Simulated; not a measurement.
# Calculated records

**A hypothetical structure for BeAg**

The structure is cubic, space group Pm-3m (No. 221). The conventional cell has a = 2.949 Å, b = 2.949 Å, c = 2.949 Å, α = 90.00°, β = 90.00°, γ = 90.00°. Nearest to Ag lie 8 Be at 2.55 Å. Nearest to Be lie 8 Ag at 2.55 Å. Farther neighbours are not listed.

```
method               : DFT, PBE, plane-wave PAW, files of the set soft_1, scalar-relativistic, no spin, cell and ions relaxed at zero pressure; PAW set soft_1 (and 1 further level or step)
program              : unnamed code
settings of one run  : cutoff 420 eV, 9×9×9 k-mesh, Fermi-Dirac occupations, smearing width 0.05 eV, PAW set soft 1
cost                 : 2 runs, 1.9 s in all on 4 threads of Arm Neoverse V2, shared host (the runs of this entry)
notes                : Bands cross the Fermi level, so it is a metal or semimetal at this level. The electron count is odd, which forces that without spin polarisation or a larger cell. The runs have no spin, and magnetism wasn’t tested.
space group, relaxed : Pm-3m
conventional cell    : a = 2.949, b = 2.949, c = 2.949 Å; α = 90.0°, β = 90.0°, γ = 90.0°
volume per atom      : 12.82 Å³ (guess 12.58)
```

BeAg relaxes to Pm-3m with a = 2.949, b = 2.949 and c = 2.949 Å. The guessed volume was 2 % too small.

[Logs are printed without paths, hosts, clocks, repeated set-up lines and the standing remarks that a program may print on its own settings, such as how far it seeks lower states.]

[Hosts, paths, dates, database ids (printed as entryN), source tags and the programs' standing remarks are cut or masked in the printed files.]
